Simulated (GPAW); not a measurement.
Records of electronic-structure calculations.

### Work function of alpha-In2Te3 ferroelectric layer monolayer at several levels

The cell holds 5 atoms: 3 Te and 2 In. Cell: a = 4.389 Å, b = 4.389 Å, c = 21.378 Å, α = 90.0°, β = 90.0°, γ = 120.0°. Vacuum lies along c.

```
method                                                                              : GPAW, PAW setups; slab in vacuum (and 2 further levels or steps)
program                                                                             : GPAW 26.7.0
settings of one run                                                                 : mode pw, cutoff 400 eV, PBE, k mesh (9, 9), fermi-dirac smearing, smearing width 0.05 eV, nbands 160, dipole on, probe 4.8 Å, vac 7 Å
cost                                                                                : 10 runs, 26 min in all on 1 thread of Arm Neoverse V2, shared host (the runs of this entry)
notes                                                                               : The levels nearest the Fermi level on the mesh lie 0.642 eV apart, so the slab is gapped there: the smearing puts the Fermi level inside the gap, and from either face the ionisation energy is the work function plus 0.38 eV. Both are Kohn-Sham levels on the mesh, and semilocal gaps are too small, so the affinity tends to come out too large and the ionisation energy too small. Work functions of a gapped slab move with the place of the Fermi level in the gap; over the runs without a planted fault the highest filled level on the mesh lies 5.35 (lcao) to 5.87 eV (vdW-DF2) under the upper vacuum level. The relaxation of atoms and cell ran in a fully periodic cell without the dipole layer, so the atoms of this polar layer felt a small spurious field. The layer’s cell and atoms come from the relaxation; spin-orbit coupling and temperature are left out.
work function, upper and lower face (Fermi level placed in the gap by the smearing) : 5.158 and 4.308 eV
ionisation energy from the upper face (highest filled level on the mesh)            : 5.54 eV
electron affinity from the upper face (lowest empty Kohn-Sham level on the mesh)    : 4.90 eV
dipole along the normal                                                             : -0.0792 e Å
```

With plane waves and PBE the ionisation energy from the upper face is 5.54 eV and the Kohn-Sham electron affinity 4.90 eV. The two faces differ by 0.85 eV, the step that the slab's dipole makes (e p/(ε0 A) gives 0.86 eV), so the dipole layer is needed.

[Logs are printed without paths, hosts, clocks, repeated set-up lines and the standing remarks that a program may print on its own settings, such as how far it seeks lower states.]

[Hosts, paths, dates, database ids (printed as entryN), source tags and the programs' standing remarks are cut or masked in the printed files.]
